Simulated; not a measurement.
# Be10AuCo (Co on 50 % of the Au sites, one arrangement): unfolded bands, part 2 of 3

How much of the parent's band structure survives the second element in Be10AuCo (Co on 50 % of the Au sites, one arrangement)? Spin–orbit coupling is left out of the bands unless a step names it.

DFT, PBE, plane-wave PAW, default files, scalar-relativistic (the session's first sound run).

So far: Starting point; Relaxation.

The structure was built from a prototype and need not be the compound's stable phase.

**3. Effective bands**

The supercell folds the bands of 4 small cells together. Projecting each state on the small cell's wave vectors undoes that and gives the initial-state part of what angle-resolved photoemission maps, without matrix elements.

input.yaml

```yaml
crystal:
  lattice:
    - [5.9735691475, 0.0, 0.0]
    - [0.0, 5.9735691475, 0.0]
    - [0.0, 0.0, 5.9735691475]
  atoms:
    - { symbol: Co, position: [0.0, 0.0, 0.0], spin: 2.0 }
    - { symbol: Co, position: [0.5, 0.5, 0.0], spin: 2.0 }
    - { symbol: Au, position: [0.5, 0.0, 0.5] }
    - { symbol: Au, position: [0.0, 0.5, 0.5] }
    - { symbol: Be, position: [0.75, 0.75, 0.7732788293] }
    - { symbol: Be, position: [0.25, 0.25, 0.7732788293] }
    - { symbol: Be, position: [0.25, 0.75, 0.2267211707] }
    - { symbol: Be, position: [0.75, 0.25, 0.2267211707] }
    - { symbol: Be, position: [0.379612563, 0.620387437, 0.6362509773] }
    - { symbol: Be, position: [0.879612563, 0.120387437, 0.6362509773] }
    - { symbol: Be, position: [0.8710487312, 0.6289512688, 0.1152718391] }
    - { symbol: Be, position: [0.3710487312, 0.1289512688, 0.1152718391] }
    - { symbol: Be, position: [0.379612563, 0.379612563, 0.3637490227] }
    - { symbol: Be, position: [0.879612563, 0.879612563, 0.3637490227] }
    - { symbol: Be, position: [0.8710487312, 0.3710487312, 0.8847281609] }
    - { symbol: Be, position: [0.3710487312, 0.8710487312, 0.8847281609] }
    - { symbol: Be, position: [0.620387437, 0.620387437, 0.3637490227] }
    - { symbol: Be, position: [0.120387437, 0.120387437, 0.3637490227] }
    - { symbol: Be, position: [0.1289512688, 0.6289512688, 0.8847281609] }
    - { symbol: Be, position: [0.6289512688, 0.1289512688, 0.8847281609] }
    - { symbol: Be, position: [0.620387437, 0.379612563, 0.6362509773] }
    - { symbol: Be, position: [0.120387437, 0.879612563, 0.6362509773] }
    - { symbol: Be, position: [0.1289512688, 0.3710487312, 0.1152718391] }
    - { symbol: Be, position: [0.6289512688, 0.8710487312, 0.1152718391] }
magnetization:
  spin_polarized: true
kpoints:
  mp_grid: { grid: [6, 6, 6] }
scf:
  occupations: { method: fermi_dirac, width: 0.05 }
  n_extra_bands: 25
hamiltonian:
  xc: pbe
  pseudopotentials: { kind: paw }
output:
  forces: true
  stress: true
  efg: { contact_densities: true }
  dos:
    projected:
      site_lists:
        Co1: [0, 1]
        Au3: [2, 3]
        Be5: [4, 5, 6, 7]
        Be9: [8, 9, 12, 13, 16, 17, 20, 21]
        Be11: [10, 11, 14, 15, 18, 19, 22, 23]
    de: 0.05
    e_range: [-30, 12]
    method: { smearing: { sigma: 0.1, scheme: gaussian } }
  eigenstates:
    kpoints:
      - [0.0, 0.0, 0.0]
      - [0.0, 0.0, -0.1]
      - [0.0, 0.0, -0.2]
      - [0.0, 0.0, -0.3]
      - [0.0, 0.0, -0.4]
      - [0.0, 0.0, -0.5]
      # [... 33 more points ...]
      - [0.25, 0.0, 0.0]
      - [0.125, 0.0, 0.0]
    e_range: [-9.0, 4.0]
    unfold: { supercell_matrix: [[-1, 1, 1], [1, -1, 1], [1, 1, -1]] }
  write_density: true
  write_potential: true
  elf: true
  volumetric_format: npy
```

Command:

```
$ dft run input.yaml --threads 4 --pin off --max-ram 12288MiB --backend cpu --events-out ev --progress --plain --runs-dir out
```

Numbers of over 12 decimals in the logs are rounded to 6 here.

The log of the run:

```text
[...]
Au: output.efg is read without spin–orbit coupling, which moves field gradients at and beside such atoms by some per cent and up to a factor of two; PAW files take it under magnetization.noncollinear and magnetization.spin_orbit
[...]
Crystal: 24 atoms, lattice volume = 213.158 Å³
Basis set: ecut = 420 eV, 4139 PW (Γ), exchange–correlation on 80×80×80 points (8 copies of the dense FFT grid, shifted against one another)
Bands: 81, of which v1, the nominal top of the filled ones, is band 56 counted from 1 (55 counted from 0)
Symmetry: 16 space group operations
[...]
k-points: 40 of 216 (time reversal used)
[...]
Starting moments: Σ|m| = 4 μB on 2 of 24 sites
[...]
SCF iter   1: F=—  HF=-38465.199817 eV  |F-HF|=—  |Δ(HF+E_count)|=         —  Δρ=2.19e-1 (↑1.56e-1 ↓2.19e-1)  dr2=6.43e2  dr2_m=1.19e1  M=0.188 μB ∫|m|=0.649 μB  β_m=0.30  ethr=3.10e-3  ⟨swp⟩=9.2  Hψ=38351  notcnv=0  defer=435
[...]
SCF iter  15: F=-38410.993327 eV  HF=-38410.993327 eV  |F-HF|=7.13e-10  |Δ(HF+E_count)|=  1.16e-10  Δρ=3.31e-7 (↑3.02e-7 ↓3.31e-7)  dr2=8.03e-10  dr2_m=4.29e-13  M=0.000 μB ∫|m|=0.000 μB  ethr=1.57e-12  ⟨swp⟩=15.2  Hψ=47037  notcnv=0
SCF 1 converged in 15 iterations: F = -38410.993327 eV  dr2 = 8.03e-10
[...]
NSCF: frozen V_eff on 41 k-points
SCF converged after 15 iterations
Magnetization: 0.0000 μB (56.0000 up, 56.0000 down)
Absolute magnetization: 0.0000 μB (∫|ρ↑−ρ↓|, with the PAW one-centre terms)
[...]
Per-site moments (μB) at R_I (Å): [(3.6111834868469187e-7, 0.989634), (3.6111834868469187e-7, 0.989634), (-7.395078894561975e-9, 1.037157), (-7.395078894561975e-9, 1.037157), (-1.0695596879117648e-8, 0.942384), (-1.0695596879117654e-8, 0.942384), (-1.0695596859151364e-8, 0.942384), (-1.0695596859151367e-8, 0.942384), (-7.258163704959516e-9, 0.839043), (-7.258163704959528e-9, 0.839043), (-1.0261491504274606e-8, 0.8436 [...]
Free energy (F): -38410.993327 eV
[...]
Internal energy: -38410.977253 eV  (E = F + TS)
E sigma→0 (E₀):  -38410.985290 eV
Entropy (-TS):   -0.016074 eV (-0.670 meV/atom)
Fermi energy:    11.093750 eV
[...]
--- Forces (eV/Å), atoms counted from 1 ---
  atom   1  Co    -0.00000000     0.00000000     0.00000000
  atom   2  Co    -0.00000000     0.00000000     0.00000000
  atom   3  Au    -0.00000000     0.00000000     0.00000000
  atom   4  Au    -0.00000000     0.00000000     0.00000000
  atom   5  Be    -0.00000000     0.00000000    -0.01415604
  atom   6  Be    -0.00000000    -0.00000000    -0.01415604
  atom   7  Be    -0.00000000     0.00000000     0.01415604
  atom   8  Be    -0.00000000     0.00000000     0.01415604
  atom   9  Be     0.00086215    -0.00086215     0.02185867
  atom  10  Be     0.00086215    -0.00086215     0.02185867
  atom  11  Be     0.00798032    -0.00798032     0.02313775
  atom  12  Be     0.00798032    -0.00798032     0.02313775
  atom  13  Be     0.00086215     0.00086215    -0.02185867
  atom  14  Be     0.00086215     0.00086215    -0.02185867
  atom  15  Be     0.00798032     0.00798032    -0.02313775
  atom  16  Be     0.00798032     0.00798032    -0.02313775
  atom  17  Be    -0.00086215    -0.00086215    -0.02185867
  atom  18  Be    -0.00086215    -0.00086215    -0.02185867
  atom  19  Be    -0.00798032    -0.00798032    -0.02313775
  atom  20  Be    -0.00798032    -0.00798032    -0.02313775
  atom  21  Be    -0.00086215     0.00086215     0.02185867
  atom  22  Be    -0.00086215     0.00086215     0.02185867
  atom  23  Be    -0.00798032     0.00798032     0.02313775
  atom  24  Be    -0.00798032     0.00798032     0.02313775
  max |Σ_I F_I| component: 5.55e-17 eV/Å
--- Stress (GPa, compression-positive) ---
       -3.529559       0.000000       0.000000
        0.000000      -3.529559      -0.000000
        0.000000       0.000000      -2.008452
  P = ⅓ Tr σ = -3.0225 GPa (-30.225 kbar)
--- PAW observables at the nuclei: V_zz in 10²¹ V/m², potentials from the cell's mean, atoms counted from 1 ---
  atom   1  Co V_zz =    -1.553551   η = 0.0000   by run symmetry: allowed
            electrostatic potential = -3385.984728 V   contact ρ = 114688.572511 e/Å³   contact ρ_s (e/Å³): all electrons +0.000000, valence +0.000001
  atom   2  Co V_zz =    -1.553551   η = 0.0000   by run symmetry: allowed
[...]
atom   3  Au V_zz =    +3.841937   η = 0.0000   by run symmetry: allowed
[...]
atom   4  Au V_zz =    +3.841937   η = 0.0000   by run symmetry: allowed
[...]
atom   5  Be V_zz =    -0.223223   η = 0.6671   by run symmetry: allowed
[...]
atom   6  Be V_zz =    -0.223223   η = 0.6671   by run symmetry: allowed
[...]
atom   7  Be V_zz =    -0.223223   η = 0.6671   by run symmetry: allowed
[...]
atom   8  Be V_zz =    -0.223223   η = 0.6671   by run symmetry: allowed
[...]
atom   9  Be V_zz =    -0.322788   η = 0.8678   by run symmetry: allowed
[...]
atom  10  Be V_zz =    -0.322788   η = 0.8678   by run symmetry: allowed
[...]
atom  11  Be V_zz =    -0.269107   η = 0.9962   by run symmetry: allowed
[...]
atom  12  Be V_zz =    -0.269107   η = 0.9962   by run symmetry: allowed
[...]
atom  13  Be V_zz =    -0.322788   η = 0.8678   by run symmetry: allowed
[...]
atom  14  Be V_zz =    -0.322788   η = 0.8678   by run symmetry: allowed
[...]
atom  15  Be V_zz =    -0.269107   η = 0.9962   by run symmetry: allowed
[...]
atom  16  Be V_zz =    -0.269107   η = 0.9962   by run symmetry: allowed
[...]
atom  17  Be V_zz =    -0.322788   η = 0.8678   by run symmetry: allowed
[...]
atom  18  Be V_zz =    -0.322788   η = 0.8678   by run symmetry: allowed
[...]
atom  19  Be V_zz =    -0.269107   η = 0.9962   by run symmetry: allowed
[...]
atom  20  Be V_zz =    -0.269107   η = 0.9962   by run symmetry: allowed
[...]
atom  21  Be V_zz =    -0.322788   η = 0.8678   by run symmetry: allowed
[...]
atom  22  Be V_zz =    -0.322788   η = 0.8678   by run symmetry: allowed
[...]
atom  23  Be V_zz =    -0.269107   η = 0.9962   by run symmetry: allowed
[...]
atom  24  Be V_zz =    -0.269107   η = 0.9962   by run symmetry: allowed
[...]
--- Band table (eV; the first three rows and the last of 80) ---
  k-point 0 ↑: bands = [... 52 lower, 10.1868, 10.4867, 10.9278, 10.9278, 11.1054, 11.1054, 11.2675, 13.8517, ... 21 higher]
  k-point 1 ↑: bands = [... 52 lower, 10.2093, 10.5112, 10.6790, 10.6790, 11.1389, 11.1389, 11.2537, 13.0623, ... 21 higher]
  k-point 2 ↑: bands = [... 52 lower, 10.2466, 10.2625, 10.2625, 10.4151, 11.2264, 11.2264, 11.2806, 11.9354, ... 21 higher]
  k-point 39 ↓: bands = [... 52 lower, 9.8058, 9.8058, 9.8302, 9.8302, 12.7704, 12.7704, 12.8327, 12.8327, ... 21 higher]
```

Run time: 2 min. Hardware: 4 threads of Arm Neoverse V2, shared host; peak memory 1.3 GiB.

Numbers from this step:

| Property | Result |
| --- | --- |
| pressure | -3.023 GPa |
| zero of energy | Fermi level |
| share of occupied states in no projected shell | 0.1868 of the occupied states in the window |
| DOS at the Fermi level | 1.816 states/eV/cell |

A(k,E), total, spin up over k along the path and E. Zero: Fermi level.

Values in eV⁻¹, 12 rows by 16 columns, each cell a mean:
```
1.92 0.13 0.04 0.14 0.14 0.22 1.15 0.96 1.67 2.40 1.73 1.06 0.98 0.75 0.25 0.12
0.41 0.32 0.10 0.08 0.09 0.30 0.71 0.73 0.57 0.26 0.69 1.30 1.16 0.67 0.13 0.09
0.65 0.75 0.67 0.47 0.56 0.72 0.17 0.60 0.65 0.67 0.35 0.18 0.15 0.41 0.81 0.49
1.98 1.23 0.63 0.72 0.65 0.46 0.43 0.80 1.56 1.92 1.50 0.64 0.28 0.51 1.02 0.73
0.68 1.28 1.01 0.91 0.99 1.42 1.91 1.47 0.98 0.71 1.18 1.87 1.99 1.66 1.28 0.98
1.12 1.48 1.68 1.33 1.56 1.19 0.96 1.41 1.21 1.13 1.13 1.29 1.54 1.18 1.00 1.44
1.10 1.21 1.80 1.38 1.10 1.17 1.02 0.77 1.07 1.08 1.19 1.37 1.34 0.89 0.94 1.20
0.80 1.00 1.20 1.68 1.19 0.77 0.89 1.30 0.89 0.81 0.83 0.40 0.33 0.87 0.46 1.31
0.54 0.42 0.46 0.71 0.79 0.91 1.12 0.65 0.56 0.55 0.65 0.81 0.75 0.90 1.27 0.80
1.59 1.50 1.41 1.37 1.63 1.54 1.13 1.40 1.54 1.61 1.54 1.46 1.46 1.45 1.58 1.54
0.52 0.68 0.87 1.24 1.44 1.77 1.38 0.83 0.57 0.49 0.64 0.86 0.59 1.38 2.03 1.41
0.13 0.09 0.15 0.79 0.75 0.60 0.59 0.11 0.12 0.14 0.13 0.33 1.22 0.91 0.39 0.77
```
Columns: k along the path (Å⁻¹) from 0 to 4.72 (not evenly spaced); rows upwards: E (eV) from -8.7 to 2.90.

A(k,E), total, spin dn over k along the path and E. Zero: Fermi level.

Ten even steps from '0' (0.03 eV⁻¹) to '9' (3.92 eV⁻¹), each cell a mean:
```
930000000002223479733221221000
210000000002311121354323300000
010000000001210200013443210000
002000000011022100000000020000
101210000220001111100000012100
531122222100012345310000002222
463111111100021254553100012211
124421122233322421223432232232
112322222234643211123465544322
223443333433233322233344431233
223443334322233322222233322343
112342122133321111123433222332
432356643321112333332222211124
222223553121123222221000221014
012222111112442210111000021131
010001111223311110111111113311
221111233232101122222233223333
544443334532334455554444433343
122333333334543221223211235533
011111233453211110111211135533
000000123222000000000023431132
000001210001100000000012200001
```
Columns: k along the path (Å⁻¹) from 0 to 4.72 (not evenly spaced); rows upwards: E (eV) from -8.7 to 2.90.

Peaks of A(k,E) at the labelled points: for each region the eleven nearest the zero at most, each over 6 % of that point's highest, and the highest may be left out; weight and spread sum the levels within three half widths or 0.3 eV, so near peaks share levels. Peaks of the spectral function, the first 40 of 59 rows:

| point | weight on | E (eV) | A (1/eV) | weight near the peak | rms spread of levels (eV) |
| --- | --- | --- | --- | --- | --- |
| Γ | total | -7.28 | 1.054 | 0.751 | 0.207 |
| Γ | total | -6.36 | 5.113 | 4.076 | 0.206 |
| Γ | total | -4.26 | 2.433 | 2.285 | 0.278 |
| Γ | total | -3.66 | 4.235 | 2.582 | 0.063 |
| Γ | total | -2.44 | 3.39 | 2.726 | 0.211 |
| Γ | total | -2.02 | 2.261 | 2.726 | 0.211 |
| Γ | total | -1.24 | 1.533 | 0.558 | 0 |
| Γ | total | -0.16 | 6.602 | 5.779 | 0.243 |
| Γ | total | 2.76 | 12.04 | 7.575 | 0.013 |
| X | total | -7.3 | 3.463 | 3.249 | 0.207 |
| X | total | -6.92 | 3.661 | 4.641 | 0.377 |
| X | total | -6.36 | 3.482 | 3.924 | 0.325 |
| X | total | -5.76 | 2.645 | 2.05 | 0.192 |
| X | total | -3.98 | 7.603 | 6.264 | 0.181 |
| X | total | -2.44 | 4.088 | 3.274 | 0.209 |
| X | total | -2.04 | 2.656 | 3.274 | 0.209 |
| X | total | -1.26 | 2.736 | 1.442 | 0 |
| X | total | -0.6 | 1.716 | 1.136 | 0.21 |
| X | total | 0.16 | 2.085 | 1.48 | 0.15 |
| X | total | 2.76 | 0.717 | 0.425 | 0.014 |
| U | total | -6.26 | 5.938 | 4.043 | 0.088 |
| U | total | -5.34 | 2.082 | 0.994 | 0 |
| U | total | -4.34 | 1.612 | 0.696 | 0 |
| U | total | -3.6 | 4.052 | 2.297 | 0.01 |
| U | total | -2.94 | 2.118 | 1.916 | 0.26 |
| U | total | -2.3 | 3.796 | 3.413 | 0.207 |
| U | total | -1.94 | 3.265 | 4.103 | 0.307 |
| U | total | -1.52 | 2.472 | 3.24 | 0.321 |
| U | total | -1.2 | 3.001 | 2.601 | 0.234 |
| U | total | 0.68 | 3.07 | 2.106 | 0.211 |
| K | total | -6.02 | 3.098 | 3.289 | 0.208 |
| K | total | -5.66 | 3.616 | 3.289 | 0.208 |
| K | total | -4.34 | 2.851 | 1.932 | 0.189 |
| K | total | -3.28 | 4.412 | 2.661 | 0.04 |
| K | total | -2.4 | 2.261 | 1.642 | 0.181 |
| K | total | -2.04 | 2.341 | 3.447 | 0.35 |
| K | total | -1.6 | 3.55 | 3.406 | 0.279 |
| K | total | -1.26 | 2.971 | 3.918 | 0.285 |
| K | total | -1 | 2.945 | 2.941 | 0.239 |
| K | total | 0.66 | 3.174 | 2.125 | 0.116 |

The DOS has structure finer than the step of the table below, so its rows give means over 1 eV, whole bins alone (the curve runs from -12.5 to 6.78 eV). Peaks (eV: height): total -6.5: 18.0, -3.8: 11.3, -2.4: 13.1, -1.5: 20.0; Be 2s -7.3: 5.05, -6.7: 4.37, -4.5: 3.69, -3.8: 5.26; Au 5d -6.4: 13.9, -5.7: 7.36; Co 3d -1.6: 12.7; Be 2p* 4.1: 5.36, 5.5: 5.04, 5.9: 6.89, 6.5: 7.48.

* holds the states left over by the projection beside any projected weight of its own, shared among the starred shells. The DOS by E, zero at the Fermi level; means over each step; 7 of 9 lines; values in states/eV/cell:

| E (eV) | total | Be 2s | Au 5d | Co 3d | Be 2p* | Au 6s | Co 4s |
| --- | --- | --- | --- | --- | --- | --- | --- |
| -12 | 0 | 0 | 0 | 0 | 0 | 0 | 0 |
| -11 | 0.261 | 0.193 | 9.9e-5 | 1.5e-5 | 0.00153 | 0.0486 | 0.0166 |
| -10 | 1.84 | 1.33 | 0.0110 | 0.00164 | 0.0165 | 0.387 | 0.0909 |
| -9 | 2.74 | 1.91 | 0.101 | 0.0110 | 0.0391 | 0.474 | 0.189 |
| -8 | 4.84 | 3.17 | 0.899 | 0.0314 | 0.102 | 0.305 | 0.298 |
| -7 | 11.7 | 3.99 | 6.85 | 0.108 | 0.384 | 0.192 | 0.0875 |
| -6 | 10.5 | 1.81 | 7.28 | 0.110 | 0.408 | 0.384 | 0.435 |
| -5 | 6.60 | 2.81 | 2.07 | 0.360 | 0.536 | 0.316 | 0.396 |
| -4 | 8.13 | 3.74 | 1.08 | 0.896 | 1.49 | 0.320 | 0.290 |
| -3 | 8.46 | 2.25 | 0.547 | 2.20 | 2.47 | 0.200 | 0.308 |
| -2 | 13.4 | 1.41 | 0.328 | 7.19 | 3.40 | 0.160 | 0.199 |
| -1 | 10.4 | 1.08 | 0.149 | 5.40 | 2.96 | 0.0945 | 0.0923 |
| 0 | 2.91 | 0.490 | 0.0811 | 0.929 | 1.14 | 0.0195 | 0.0253 |
| 1 | 4.13 | 0.617 | 0.107 | 0.880 | 2.06 | 0.0278 | 0.0288 |
| 2 | 3.70 | 0.866 | 0.0855 | 0.499 | 1.83 | 0.0316 | 0.0265 |
| 3 | 7.20 | 1.94 | 0.0864 | 0.520 | 3.54 | 0.228 | 0.174 |
| 4 | 6.89 | 1.60 | 0.0813 | 0.279 | 3.92 | 0.157 | 0.0705 |
| 5 | 7.88 | 2.29 | 0.0886 | 0.213 | 4.12 | 0.149 | 0.206 |
| 6 | 8.53 | 1.58 | 0.0544 | 0.138 | 5.46 | 0.0642 | 0.136 |

This run's widths, added to any smearing of the DOS itself: Gaussian 0.15 eV, Lorentzian 0.2 eV plus 0.03 an eV of depth. Table of intensity by binding energy, zero at the Fermi level; values in % of the maximum within 13 eV:

| binding energy (eV) | 21.2 eV | 40.8 eV | 60 eV | 1486.7 eV | 5950 eV |
| --- | --- | --- | --- | --- | --- |
| -1 | 0.896 | 0.671 | 1.11 | 0.514 | 0.352 |
| 0 | 4.11 | 2.42 | 4.44 | 1.63 | 0.876 |
| 1 | 26.7 | 20.4 | 44.3 | 13.0 | 3.91 |
| 2 | 32.1 | 26.0 | 54.8 | 17.4 | 6.55 |
| 3 | 29.8 | 18.2 | 29.0 | 13.3 | 9.51 |
| 4 | 36.0 | 21.7 | 26.7 | 17.1 | 15.7 |
| 5 | 37.4 | 29.2 | 31.4 | 27.0 | 26.8 |
| 6 | 62.1 | 61.6 | 61.9 | 62.2 | 62.8 |
| 7 | 72.3 | 66.0 | 66.4 | 63.9 | 63.7 |
| 8 | 26.5 | 17.3 | 18.0 | 14.9 | 15.2 |
| 9 | 12.8 | 6.07 | 6.63 | 4.70 | 5.35 |
| 10 | 7.73 | 3.14 | 3.51 | 2.24 | 2.78 |
| 11 | 2.21 | 1.13 | 1.24 | 0.896 | 0.997 |
| 12 | - | 0.565 | 0.616 | 0.496 | 0.510 |

Maxima picked by a test of local sharpness, so broad peaks and shoulders can be missing; peaks within 0.45 eV of a curve's cut are left out. Valence peaks, by row:

| photon energy (eV) | binding energy (eV) | height (% of the maximum within 13 eV) | main shell | its share (%) |
| --- | --- | --- | --- | --- |
| 21.2 | 6.5 | 100 | Au 5d | 83.3 |
| 21.2 | 3.85 | 37.95 | Be 2s | 50.94 |
| 21.2 | 2.45 | 31.61 | Be 2s | 28.58 |
| 21.2 | 1.5 | 41.35 | Co 3d | 45.01 |
| 40.8 | 6.5 | 100 | Au 5d | 94.95 |
| 40.8 | 3.85 | 22.26 | Au 5d | 56.03 |
| 40.8 | 1.55 | 35.92 | Co 3d | 80.38 |
| 60 | 6.5 | 100 | Au 5d | 93.5 |
| 60 | 3.8 | 28.07 | Au 5d | 42.82 |
| 60 | 1.55 | 79.74 | Co 3d | 91.26 |
| 1487 | 6.45 | 100 | Au 5d | 98.29 |
| 1487 | 1.55 | 23.2 | Co 3d | 80.31 |
| 5950 | 6.45 | 100 | Au 5d | 98.45 |

Shapes are the site's partial DOS without matrix elements, which overweights lines from ligand s bands. Intensity against emission energy less the core level's binding energy, zero at the Fermi level; read off at these points; values in % of the unpolarised maximum:

| emission energy less the core level's binding energy (eV) | Co L-alpha | Au L-beta5 |
| --- | --- | --- |
| -12.50 | 0.164 | 19.0 |
| -12.00 | 0.183 | 21.9 |
| -11.50 | 0.206 | 25.4 |
| -11.00 | 0.234 | 29.6 |
| -10.50 | 0.273 | 34.8 |
| -10.00 | 0.330 | 41.1 |
| -9.50 | 0.416 | 48.7 |
| -9.00 | 0.538 | 57.6 |
| -8.50 | 0.712 | 67.6 |
| -8.00 | 0.939 | 78.1 |
| -7.50 | 1.30 | 87.9 |
| -7.00 | 1.86 | 95.6 |
| -6.50 | 2.44 | 99.6 |
| -6.32 | 2.46 | 100.0 |
| -6.00 | 2.59 | 99.3 |
| -5.50 | 3.77 | 95.0 |
| -5.00 | 5.99 | 87.8 |
| -4.50 | 9.01 | 79.2 |
| -4.00 | 13.3 | 70.1 |
| -3.50 | 19.6 | 61.4 |
| -3.00 | 29.9 | 53.3 |
| -2.50 | 47.1 | 46.2 |
| -2.00 | 75.0 | 39.9 |
| -1.50 | 98.9 | 34.4 |
| -1.00 | 61.7 | 29.7 |
| -0.50 | 22.0 | 25.6 |
| 0.00 | 8.59 | 22.2 |
| 0.50 | 3.86 | 19.3 |
| 1.00 | 2.34 | 16.9 |

Sums over each group's atoms; left-over states aren't shared out by site. Site centres, by row:

| group | element | shell | occupied states | centre of occupied part (eV) | centre up to the window's top (eV) |
| --- | --- | --- | --- | --- | --- |
| Co1 | Co | 4s | 2.42 | -5.358 | -3.196 |
| Co1 | Co | 3d | 16.55 | -2.027 | -1.356 |
| Au3 | Au | 6s | 2.893 | -6.45 | -4.469 |
| Au3 | Au | 5d | 19.33 | -6.052 | -5.788 |
| Be5 | Be | 2s | 4.308 | -5.82 | -2.313 |
| Be9 | Be | 2s | 9.707 | -5.677 | -3.01 |
| Be11 | Be | 2s | 9.773 | -5.749 | -3.179 |

ELF of down spins in the ac plane at fractional y = 0.000, with atoms of Co and Au within 0.2 Å of it. It is the smooth field of the valence electrons, not physical close to the nuclei.

Ten even steps from '0' (0.20) to '9' (0.96), each cell a mean:
```
84014557876543017
20024335664343101
00234323442234310
33443323332234443
54333322122233345
64223211221222125
75323213442123246
87543124654223468
87643135664223568
76433124543123357
64223212321122135
64223221111233235
54443322222333444
11344323332234321
00024324553233100
62014446775443004
96004567887553028
```
Columns run along a (6.0 Å), rows up along c (6.0 Å). Atoms in or near the plane, at fractional coordinates: Co at (0.00, 0.00), Au at (0.50, 0.50).

Valence density in the ac plane at fractional y = 0.000, with atoms of Co and Au within 0.2 Å of it. It is the smooth field of the valence electrons, not physical close to the nuclei.

Ten steps, logarithmic in the rise over the least value, from '0' (0 e/Å³) to '9' (42 e/Å³), each cell a mean:
```
86200000000000147
43100000000000014
10000000000000001
00000000000000000
00000000000000000
00000001221000000
00000024553100000
00000136765200000
00000146775200000
00000025664100000
00000012432000000
00000000110000000
00000000000000000
00000000000000000
32000000000000012
75100000000000036
97300000000000148
```
Columns run along a (6.0 Å), rows up along c (6.0 Å). Atoms in or near the plane, at fractional coordinates: Co at (0.00, 0.00), Au at (0.50, 0.50).

(Part 2 of 3 ends here.)

[Logs are printed without paths, hosts, clocks, repeated set-up lines and the standing remarks that a program may print on its own settings, such as how far it seeks lower states.]

[Hosts, paths, dates, database ids (printed as entryN), source tags and the programs' standing remarks are cut or masked in the printed files.]

[Maps of the electrostatic potential energy from the program leave out the sawtooth potential of an applied field or a dipole correction, so their vacuum need not be flat; work functions include it.]
